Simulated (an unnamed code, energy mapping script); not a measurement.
# Spin model of NiS in the NiAs structure from collinear orders

Wanted: the magnetic order of NiS in the NiAs structure, its couplings and an estimate of its ordering temperature, by PBE+U (6 eV).

Program: the unnamed code. Level of theory: PBE with U = 6 eV on Ni d, ortho-atomic projectors; plane waves, U on orthogonalised atomic orbitals unless named otherwise, collinear spin, no spin–orbit coupling. Results are calculated unless marked as measured.

Report form: the programs' logs are mostly left out.

In doubt: warnings of the run leave room for a lower electronic state (steps 2, 3), so energies may not be the lowest and differences between runs may mislead.

## 1. The structure

The structure is hexagonal, space group P6_3/mmc (No. 194). Conventional cell: a = 3.547 Å, b = 3.547 Å, c = 5.662 Å, α = 90.00°, β = 90.00°, γ = 120.00°. Nearest to Ni lie 6 S at 2.49 Å. Nearest to S lie 6 Ni at 2.49 Å. NiAs prototype, lattice guessed from radii. Farther neighbours and most contacts between anions are not listed.

Structure file:

```cif
data_structure
_symmetry_space_group_name_H-M 'P6_3/mmc'
_symmetry_Int_Tables_number 194
_cell_length_a 3.5467
_cell_length_b 3.5467
_cell_length_c 5.6624
_cell_angle_alpha 90.000
_cell_angle_beta 90.000
_cell_angle_gamma 120.000
_cell_volume 61.68
loop_
_atom_site_label
_atom_site_type_symbol
_atom_site_symmetry_multiplicity
_atom_site_Wyckoff_symbol
_atom_site_fract_x
_atom_site_fract_y
_atom_site_fract_z
_atom_site_occupancy
Ni1 Ni 2 a 0.00000 0.00000 0.00000 1
S1 S 2 c 0.33333 0.66667 0.25000 1
```

This cell was built for the study (NiAs prototype, lattice guessed from radii), not taken from an experiment; the compound need not form in this structure.

The cell was relaxed beforehand in the unnamed code under PBE with U = 4.8 eV on Ni d, ortho-atomic projectors, from parallel moments.

The U corrects the self-interaction that lets semilocal functionals spread d and f electrons too far. Its value here is typed, not computed.

## 2. Which atoms carry moments

One run in the crystal's own cell, under PBE with U = 5.7 eV on Ni d, ortho-atomic projectors, shows which elements keep a moment. Transition or f elements with 0.3 μB or more enter the spin model; moments induced on other atoms do not.

Input file input.yaml:

```yaml
crystal:
  lattice:
    - [3.546669622, 0.0, 0.0]
    - [-1.773334811, 3.071505992, 0.0]
    - [0.0, 0.0, 5.662351028]
  atoms:
    - { symbol: Ni, position: [0.0, 0.0, 0.0], spin: 2.0 }
    - { symbol: Ni, position: [0.0, 0.0, 0.5], spin: 2.0 }
    - { symbol: S, position: [0.333333333, 0.666666667, 0.25] }
    - { symbol: S, position: [0.666666667, 0.333333333, 0.75] }
magnetization:
  spin_polarized: true
kpoints:
  mp_grid: { grid: [8, 8, 5] }
hamiltonian:
  xc: pbe
  hubbard:
    sites: [{ species: Ni, l: d, u_eff: 5.7 }]
    projectors: ortho-atomic
scf:
  occupations: { method: fermi_dirac, width: 0.05 }
output:
  eigenvalues: true
```

Run with:

```console
dft run input.yaml --threads 4 --pin off --max-ram 8192MiB --backend cpu --events-out ev --progress --plain --runs-dir out
```

Elapsed: 15 s, on 4 threads of Arm Neoverse V2, shared host; peak memory 0.91 GiB; 59 s of CPU time.

Spin moment in the sphere by atom:

```
atom  spin moment in the sphere (μB)
 Ni1                            1.61
 Ni2                            1.61
  S3                            0.27
  S4                            0.27
```

The run ends ferromagnetic; Ni carries the moments.

## 3. One set of occupation matrices for all orders

A corrected shell can settle in several orbital fillings. One parallel run, with an occupation width a fifth wider than the orders use, therefore is to supply the occupation matrices. All orders start from them.

input.yaml, the sections that differ from step 2:

```yaml
kpoints:
  mp_grid: { grid: [7, 7, 4] }
hamiltonian:
  xc: pbe
  hubbard:
    sites: [{ species: Ni, l: d, u_eff: 6.0 }]
    projectors: ortho-atomic
scf:
  occupations: { method: fermi_dirac, width: 0.06 }
# crystal, magnetization, output: as in step 2
```

It took 13 s on 4 threads; peak memory 0.76 GiB; 48 s of CPU time.

Numbers from this step:

```
final state                       : ferromagnetic
electrons in the corrected shells : 8.407, 8.407 e
largest moment                    : 1.626 μB
```

## 4. Parallel start in cell A (4 atoms)

Each cell gets its own parallel run on the same mesh, so that most of the mesh error cancels in the differences.

input.yaml, the sections that differ from step 3:

```yaml
hamiltonian:
  xc: pbe
  hubbard:
    sites:
      - { species: Ni, l: d, u_eff: 6.0 }
      - { site: 0, l: d, u_eff: 6.0, starting_ns: [{ spin: up, occupation_matrix: ni1_major }, { spin: down, occupation_matrix: ni1_minor }] }
      - { site: 1, l: d, u_eff: 6.0, starting_ns: [{ spin: up, occupation_matrix: ni2_major }, { spin: down, occupation_matrix: ni2_minor }] }
    projectors: ortho-atomic
    occupation_matrices:
      ni1_major:
        matrix:
          - [0.996, 0.0, 0.0, 0.0, 0.0]
          - [0.0, 0.997, 0.0, 0.0, 0.0]
          - [0.0, 0.0, 0.997, 0.0, 0.0]
          - [0.0, 0.0, 0.0, 0.996, 0.0]
          - [0.0, 0.0, 0.0, 0.0, 0.996]
      ni1_minor:
        matrix:
          - [0.992, 0.0, 0.0, 0.0, 0.0]
          - [0.0, 0.48, 0.0, 0.0, -0.362]
          - [0.0, 0.0, 0.48, -0.362, 0.0]
          - [0.0, 0.0, -0.362, 0.737, 0.0]
          - [0.0, -0.362, 0.0, 0.0, 0.737]
      ni2_major:
        matrix:
          - [0.996, 0.0, 0.0, 0.0, 0.0]
          - [0.0, 0.997, 0.0, 0.0, 0.0]
          - [0.0, 0.0, 0.997, 0.0, 0.0]
          - [0.0, 0.0, 0.0, 0.996, 0.0]
          - [0.0, 0.0, 0.0, 0.0, 0.996]
      ni2_minor:
        matrix:
          - [0.992, 0.0, 0.0, 0.0, 0.0]
          - [0.0, 0.48, 0.0, 0.0, 0.362]
          - [0.0, 0.0, 0.48, 0.362, 0.0]
          - [0.0, 0.0, 0.362, 0.737, 0.0]
          - [0.0, 0.362, 0.0, 0.0, 0.737]
scf:
  occupations: { method: fermi_dirac, width: 0.05 }
output:
  eigenvalues: true
  write_density: true
  write_potential: true
  elf: true
  volumetric_format: npy
# crystal, magnetization, kpoints: as in step 3
```

Run time: 2.6 s. Hardware: 4 threads; peak memory 0.39 GiB.

Spin moment in the sphere by atom:

```
atom  spin moment in the sphere (μB)
 Ni1                            1.63
 Ni2                            1.63
  S3                            0.26
  S4                            0.26
```

The run ends ferromagnetic.

Spin density in the ac plane at fractional y = 0.000, with atoms of Ni within 0.2 Å of it.

Ten even steps from '_' (0.0 e/Å³) to '@' (5.6 e/Å³), each cell a mean:
```
++--..__________________..==
__..______________________..
____________________________
____________________________
____________________________
____________________________
____________________________
____________________________
____________________________
==--____________________..--
@@++..__________________..**
**--..__________________..==
__________________________..
____________________________
____________________________
____________________________
____________________________
____________________________
____________________________
____________________________
==::____________________..--
@@++..__________________..**
```
Columns run along a (3.5 Å), rows up along c (5.7 Å). Atoms in or near the plane, at fractional coordinates: Ni at (0.00, 0.00), Ni at (0.00, 0.50).

ELF in the ac plane at fractional y = 0.000, with atoms of Ni within 0.2 Å of it. It is the smooth field of the valence electrons, not physical close to the nuclei.

Values, 22 rows by 14 columns, each cell a mean:
```
0.59 0.47 0.32 0.19 0.13 0.14 0.16 0.16 0.16 0.14 0.14 0.22 0.34 0.50
0.43 0.34 0.22 0.14 0.15 0.25 0.32 0.35 0.31 0.23 0.14 0.15 0.24 0.36
0.31 0.24 0.15 0.13 0.26 0.43 0.53 0.56 0.52 0.40 0.21 0.12 0.16 0.26
0.17 0.15 0.14 0.23 0.44 0.61 0.68 0.70 0.67 0.58 0.39 0.20 0.14 0.15
0.14 0.14 0.19 0.33 0.54 0.68 0.72 0.73 0.72 0.66 0.49 0.28 0.17 0.14
0.14 0.15 0.20 0.34 0.55 0.68 0.73 0.73 0.72 0.67 0.50 0.29 0.18 0.14
0.16 0.14 0.15 0.25 0.46 0.62 0.69 0.71 0.69 0.60 0.41 0.22 0.14 0.15
0.27 0.21 0.14 0.15 0.30 0.48 0.58 0.61 0.57 0.45 0.25 0.13 0.15 0.23
0.39 0.30 0.19 0.13 0.17 0.29 0.38 0.41 0.37 0.27 0.15 0.14 0.21 0.33
0.56 0.44 0.30 0.18 0.13 0.16 0.18 0.19 0.18 0.15 0.13 0.21 0.32 0.47
0.69 0.55 0.37 0.23 0.13 0.12 0.12 0.11 0.12 0.12 0.15 0.26 0.40 0.58
0.60 0.48 0.32 0.20 0.13 0.14 0.15 0.15 0.15 0.14 0.14 0.22 0.35 0.51
0.43 0.34 0.22 0.14 0.15 0.24 0.32 0.34 0.31 0.22 0.14 0.15 0.24 0.36
0.30 0.23 0.14 0.14 0.27 0.44 0.55 0.58 0.53 0.41 0.23 0.13 0.16 0.25
0.18 0.15 0.14 0.23 0.43 0.60 0.68 0.69 0.67 0.57 0.38 0.19 0.14 0.16
0.14 0.14 0.19 0.32 0.54 0.67 0.72 0.73 0.72 0.66 0.49 0.28 0.17 0.14
0.14 0.15 0.19 0.34 0.55 0.68 0.73 0.73 0.72 0.67 0.50 0.29 0.18 0.14
0.16 0.14 0.15 0.26 0.47 0.63 0.70 0.71 0.69 0.61 0.41 0.22 0.15 0.15
0.26 0.20 0.14 0.15 0.31 0.49 0.59 0.62 0.58 0.46 0.26 0.14 0.14 0.22
0.41 0.32 0.20 0.13 0.16 0.27 0.36 0.39 0.35 0.25 0.14 0.14 0.22 0.34
0.56 0.44 0.30 0.18 0.13 0.16 0.18 0.19 0.18 0.15 0.13 0.20 0.32 0.47
0.69 0.55 0.37 0.23 0.13 0.12 0.12 0.11 0.12 0.12 0.15 0.26 0.40 0.59
```
Columns run along a (3.5 Å), rows up along c (5.7 Å). Atoms in or near the plane, at fractional coordinates: Ni at (0.00, 0.00), Ni at (0.00, 0.50).

## 5. Order 2: compensated +−, cell A of 4 atoms

This order reverses 2 of the 2 neighbours at 2.83 Å and 0 of the 6 neighbours at 3.55 Å, counted for an average magnetic atom.

Edit input.yaml of step 4 so:

```diff
@@ -7,3 +7,3 @@
     - { symbol: Ni, position: [0.0, 0.0, 0.0], spin: 2.0 }
-    - { symbol: Ni, position: [0.0, 0.0, 0.5], spin: 2.0 }
+    - { symbol: Ni, position: [0.0, 0.0, 0.5], spin: -2.0 }
     - { symbol: S, position: [0.333333333, 0.666666667, 0.25] }
@@ -20,3 +20,3 @@
       - { site: 0, l: d, u_eff: 6.0, starting_ns: [{ spin: up, occupation_matrix: ni1_major }, { spin: down, occupation_matrix: ni1_minor }] }
-      - { site: 1, l: d, u_eff: 6.0, starting_ns: [{ spin: up, occupation_matrix: ni2_major }, { spin: down, occupation_matrix: ni2_minor }] }
+      - { site: 1, l: d, u_eff: 6.0, starting_ns: [{ spin: up, occupation_matrix: ni2_minor }, { spin: down, occupation_matrix: ni2_major }] }
     projectors: ortho-atomic
```

Wall time 3 s (4 threads); peak memory 0.42 GiB.

Spin moment in the sphere by atom:

```
atom  spin moment in the sphere (μB)
 Ni1                            1.47
 Ni2                           -1.47
  S3                            0.00
  S4                            0.00
```

The run ends antiferromagnetic, 184.57 meV a magnetic atom below the parallel order of its cell.

Spin density in the ac plane at fractional y = 0.000, with atoms of Ni within 0.2 Å of it.

Ten even steps from '0' (-5.1 e/Å³) to '9' (5.2 e/Å³), each cell a mean:
```
76554444444557
55554444444555
45544444444455
44444444444444
44444444444444
44444444444444
44444444444444
44444444444444
44444444444444
23444444444443
02444444444441
13444444444442
44444444444444
44444444444444
44444444444444
44444444444444
44444444444444
44444444444444
44444444444444
55554444444555
76554444444556
97554444444558
```
Columns run along a (3.5 Å), rows up along c (5.7 Å). Atoms in or near the plane, at fractional coordinates: Ni at (0.00, 0.00), Ni at (0.00, 0.50).

ELF in the ac plane at fractional y = 0.000, with atoms of Ni within 0.2 Å of it. It is the smooth field of the valence electrons, not physical close to the nuclei.

Ten even steps from '0' (0.11) to '9' (0.72), each cell a mean:
```
75310000000136
53100233310024
32002567641002
00015799974100
00136999986210
00137999986210
00025899974100
21003577752001
43101244420013
75310011100135
97410000000247
86310000000136
53100233310024
21002567641002
10015799874100
00136999986210
00137999986210
00025899974100
21003678752001
43100244320013
75310011100135
97410000000247
```
Columns run along a (3.5 Å), rows up along c (5.7 Å). Atoms in or near the plane, at fractional coordinates: Ni at (0.00, 0.00), Ni at (0.00, 0.50).

## 6. Run 3 (parallel; cell B, 8 atoms)

A new cell needs its own zero of energy.

Edit input.yaml of step 5 so:

```diff
@@ -2,10 +2,14 @@
   lattice:
-    - [3.546669622, 0.0, 0.0]
-    - [-1.773334811, 3.071505992, 0.0]
-    - [0.0, 0.0, 5.662351028]
+    - [-3.546669622, 0.0, 0.0]
+    - [0.0, 6.143011984, 0.0]
+    - [1.773334811, -3.071505992, -5.662351028]
   atoms:
     - { symbol: Ni, position: [0.0, 0.0, 0.0], spin: 2.0 }
-    - { symbol: Ni, position: [0.0, 0.0, 0.5], spin: -2.0 }
-    - { symbol: S, position: [0.333333333, 0.666666667, 0.25] }
-    - { symbol: S, position: [0.666666667, 0.333333333, 0.75] }
+    - { symbol: Ni, position: [0.5, 0.5, 0.0], spin: 2.0 }
+    - { symbol: Ni, position: [0.75, 0.75, 0.5], spin: 2.0 }
+    - { symbol: Ni, position: [0.25, 0.25, 0.5], spin: 2.0 }
+    - { symbol: S, position: [0.875, 0.208333334, 0.75] }
+    - { symbol: S, position: [0.375, 0.708333333, 0.75] }
+    - { symbol: S, position: [0.125, 0.791666666, 0.25] }
+    - { symbol: S, position: [0.625, 0.291666667, 0.25] }
 magnetization:
@@ -13,3 +17,3 @@
 kpoints:
-  mp_grid: { grid: [7, 7, 4] }
+  mp_grid: { grid: [8, 4, 8] }
 hamiltonian:
@@ -20,3 +24,5 @@
       - { site: 0, l: d, u_eff: 6.0, starting_ns: [{ spin: up, occupation_matrix: ni1_major }, { spin: down, occupation_matrix: ni1_minor }] }
-      - { site: 1, l: d, u_eff: 6.0, starting_ns: [{ spin: up, occupation_matrix: ni2_minor }, { spin: down, occupation_matrix: ni2_major }] }
+      - { site: 1, l: d, u_eff: 6.0, starting_ns: [{ spin: up, occupation_matrix: ni1_major }, { spin: down, occupation_matrix: ni1_minor }] }
+      - { site: 2, l: d, u_eff: 6.0, starting_ns: [{ spin: up, occupation_matrix: ni2_major }, { spin: down, occupation_matrix: ni2_minor }] }
+      - { site: 3, l: d, u_eff: 6.0, starting_ns: [{ spin: up, occupation_matrix: ni2_major }, { spin: down, occupation_matrix: ni2_minor }] }
     projectors: ortho-atomic
@@ -55,5 +61 @@
   eigenvalues: true
-  write_density: true
-  write_potential: true
-  elf: true
-  volumetric_format: npy
```

Elapsed: 20 s, on 4 threads; peak memory 0.97 GiB; 76 s of CPU time.

The run ends ferromagnetic. For each magnetic atom its energy differs from the parallel run of the first cell by -0.63 meV, an error that one common reference would have brought in.

## 7. Compensated +−+− start in cell B (8 atoms)

This order reverses 1 of the 2 neighbours at 2.83 Å and 4 of the 6 neighbours at 3.55 Å, counted for an average magnetic atom.

Edit input.yaml of step 6 so:

```diff
@@ -7,5 +7,5 @@
     - { symbol: Ni, position: [0.0, 0.0, 0.0], spin: 2.0 }
-    - { symbol: Ni, position: [0.5, 0.5, 0.0], spin: 2.0 }
+    - { symbol: Ni, position: [0.5, 0.5, 0.0], spin: -2.0 }
     - { symbol: Ni, position: [0.75, 0.75, 0.5], spin: 2.0 }
-    - { symbol: Ni, position: [0.25, 0.25, 0.5], spin: 2.0 }
+    - { symbol: Ni, position: [0.25, 0.25, 0.5], spin: -2.0 }
     - { symbol: S, position: [0.875, 0.208333334, 0.75] }
@@ -24,5 +24,5 @@
       - { site: 0, l: d, u_eff: 6.0, starting_ns: [{ spin: up, occupation_matrix: ni1_major }, { spin: down, occupation_matrix: ni1_minor }] }
-      - { site: 1, l: d, u_eff: 6.0, starting_ns: [{ spin: up, occupation_matrix: ni1_major }, { spin: down, occupation_matrix: ni1_minor }] }
+      - { site: 1, l: d, u_eff: 6.0, starting_ns: [{ spin: up, occupation_matrix: ni1_minor }, { spin: down, occupation_matrix: ni1_major }] }
       - { site: 2, l: d, u_eff: 6.0, starting_ns: [{ spin: up, occupation_matrix: ni2_major }, { spin: down, occupation_matrix: ni2_minor }] }
-      - { site: 3, l: d, u_eff: 6.0, starting_ns: [{ spin: up, occupation_matrix: ni2_major }, { spin: down, occupation_matrix: ni2_minor }] }
+      - { site: 3, l: d, u_eff: 6.0, starting_ns: [{ spin: up, occupation_matrix: ni2_minor }, { spin: down, occupation_matrix: ni2_major }] }
     projectors: ortho-atomic
```

Elapsed: 41 s, on 4 threads; peak memory 0.95 GiB.

The run ends antiferromagnetic, 98.08 meV a magnetic atom below the parallel order of its cell.

## 8. Mapping onto a Heisenberg model

Each energy difference is a sum of couplings weighted by the pairs that the order reverses. A few near shells are fitted to the differences by least squares. Energies are those extrapolated to zero occupation width, not the free energies F.

The orders that converged (zero: parallel moments in the same cell):

```
                     order  atoms  energy (meV a magnetic atom)  moments (μB)  moments kept as typed  opposed neighbours at 2.83, 3.55 Å
        parallel in cell A      4                          0.00          1.63                    yes                                0, 0
  compensated +− in cell A      4                       -184.57          1.47                    yes                                2, 0
        parallel in cell B      8                          0.00          1.63                    yes                                0, 0
compensated +−+− in cell B      8                        -98.08          1.53                    yes                                1, 4
```

The Heisenberg fit (each pair counts twice, positive J is ferromagnetic):

```
 pair  distance (Å)  neighbours  J (meV)
Ni–Ni          2.83           2    -46.1
Ni–Ni          3.55           6   -0.724
```

These orders cannot tell some unfitted shells from fitted ones: the value at 2.83 Å holds J(2.83) + 6 J(4.54) and the value at 3.55 Å holds J(3.55) + 0.5 J(5.66) + J(6.14); other unfitted shells add to the values wholly or in part. No temperature is drawn.

## 9. Summary of results

```yaml
lowest_order_tried: compensated +− in cell A
largest_fitted_value_a_combination_of_shells_ni_ni_at_2p83_a: -46.1 meV
```

**Reading.** Of the orders tried, NiS in the NiAs structure prefers the order “compensated +− in cell A” under PBE+U (6 eV), with 2 of 2 neighbours at 2.83 Å and 0 of 6 neighbours at 3.55 Å opposed. The largest fitted value is -46 meV, at 2.83 Å. It is a combination of shells that these orders cannot split, so neither its size nor its sign can be laid on that pair alone. The orders also reverse pairs at 4.54 and 5.66 Å, which are not fitted, so the fitted values hold their part too. 2 energy differences fix 2 couplings with none to spare, so the fit tests nothing. In the fitted orders moments change by up to 10.0 % against the parallel run of the same cell, so the mapping is rough. With a near shell that the orders cannot separate, no temperature is given. The cell was built from a prototype and relaxed; a distortion that needs a larger cell, or another structure that the compound may prefer, is not captured.

[Logs and program files are shortened in this print: banners, set-up blocks, solver, clock and traceback lines can be left out without a mark of their own.]

[Logs are printed without paths, hosts, clocks, repeated set-up lines and the standing remarks that a program may print on its own settings, such as how far it seeks lower states.]

[Hosts, paths, dates, database ids (printed as entryN), source tags and the programs' standing remarks are cut or masked in the printed files.]

[Where a cell is said to come from a database of computed structures, the database is the Materials Project.]
